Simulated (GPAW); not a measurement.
Records of electronic-structure calculations.

```cif
data_pt5c
_symmetry_space_group_name_H-M 'P 1'
_symmetry_Int_Tables_number 1
_cell_length_a 3.9200
_cell_length_b 2.7719
_cell_length_c 24.0437
_cell_angle_alpha 90.000
_cell_angle_beta 90.000
_cell_angle_gamma 90.000
_cell_volume 261.25
loop_
_atom_site_label
_atom_site_type_symbol
_atom_site_fract_x
_atom_site_fract_y
_atom_site_fract_z
_atom_site_occupancy
Pt1 Pt 0.00000 0.00000 0.37432 1
Pt2 Pt 0.50000 0.50000 0.43196 1
Pt3 Pt 0.00000 0.00000 0.49249 1
Pt4 Pt 0.50000 0.50000 0.55381 1
Pt5 Pt 0.00000 0.00000 0.62907 1
C6 C 0.50000 0.50000 0.63254 1
_calc_subject 'Screening of a field by C/Pt(110)'
_calc_method 'GPAW, PAW setups; slab in vacuum (and 2 further levels or steps)'
_calc_program 'GPAW 26.7.0'
_calc_settings_of_one_run 'mode pw, cutoff 500 eV, PBE, k mesh (8, 11), fermi-dirac smearing, smearing width 0.1 eV, nbands 160, dipole on, probe 6.8 Å'
_calc_cost '9 runs, 2.1 h in all on 1 thread of Intel Xeon Platinum 8559C (Emerald Rapids), shared host (the runs of this entry)'
_calc_notes 'The in-plane lattice was kept as typed, which isn’t the functional’s own and leaves some strain; spin-orbit coupling and temperature are left out.'
_calc_work_function_upper_and_lower_face '5.564 and 5.331 eV'
_calc_dipole_along_the_normal '-0.0140 e Å'
_calc_induced_dipole_per_field '0.538 e Å per V/Å'
_calc_out_of_plane_polarisability_per_area_alpha_eps_0_a '8.95 Å'
```

[Logs are printed without paths, hosts, clocks, repeated set-up lines and the standing remarks that a program may print on its own settings, such as how far it seeks lower states.]

[Hosts, paths, dates, database ids (printed as entryN), source tags and the programs' standing remarks are cut or masked in the printed files.]
